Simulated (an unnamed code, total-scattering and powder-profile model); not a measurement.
# Cell from a noisy scan: LiMnNi

Simulated profile: kinematic lines, pseudo-Voigt shape with a Gaussian part from the instrument and a Lorentzian part 0.9λ/(D cos θ) + 4ε tan θ from the sample; no absorption or asymmetry.

Set-up: Cu Kα1 X-rays, λ = 1.5406 Å; 5° to 90° in steps of 0.013°; instrument width H² = U tan²θ + V tan θ + W with U = 0.0228, V = -0.00408, W = 0.00387 deg²; strongest peak 100000 counts, Poisson noise, background 0.5 % of it at low angle. The phase is pure LiMnNi. A made-up structure: cell and coordinates come from a PBE relaxation of a made-up starting structure. Peaks picked from the smoothed scan:

```csv
2θ (°),height,FWHM (°)
25.099,86.6,0.071
34.700,0.6,0.088
43.306,100.0,0.088
44.214,66.8,0.089
51.515,7.1,0.098
57.398,0.7,0.113
63.613,20.0,0.117
70.178,3.7,0.129
73.233,2.6,0.136
78.812,2.1,0.147
80.725,13.9,0.151
81.362,4.9,0.150
89.703,6.5,0.171
```

Picked widths are read at half the prominence, so those of peaks with close neighbours or at the end of the range are artefacts.

Q: What cell do the peaks give, and how far can it be trusted?

On hexagonal axes (1/d² = 4(h² + hk + k²)/(3a²) + l²/c²) the peaks free of neighbours at other d are 25.099° = 100, 43.306° = 101, 44.214° = 110, 51.515° = 200, 63.613° = 201, 70.178° = 210, 73.233° = 002, 78.812° = 102, 80.725° = 211, 81.362° = 300, 89.703° = 112. Least squares on the picked positions gives a = 4.0937 Å, c = 2.5829 Å, r.m.s. 0.0010° in 2θ. The other picked peaks are weak, overlap or lie at the end of the range, and are left out of the fit.

The simulation used a = 4.0936 Å, c = 2.5829 Å in P-6m2, with microstrain 0.0002; 13 lines above 0.2 % of the strongest lie in the range and 13 maxima were picked. The fitted edges miss the true ones by up to 0.0001 Å.

In the true structure no condition holds for general hkl: the lattice is primitive. The space group sets no further condition on zones or rows. Absences alone leave P3, P-3, P312, P321, P3m1, P31m, P-31m, P-3m1, P6, P-6, P6/m, P622, P6mm, P-6m2, P-62m and P6/mmm; intensities must choose among them.

Measured cost: 24 s on 4 threads of Arm Neoverse V2, shared host (unnamed code, cell relaxation, PBE, spin-polarised, LiMnNi, 3 atoms, k-mesh 8×8×10, cutoff 420 eV).

[Logs are printed without paths, hosts, clocks, repeated set-up lines and the standing remarks that a program may print on its own settings, such as how far it seeks lower states.]

[A formula made up here can match a known compound.]
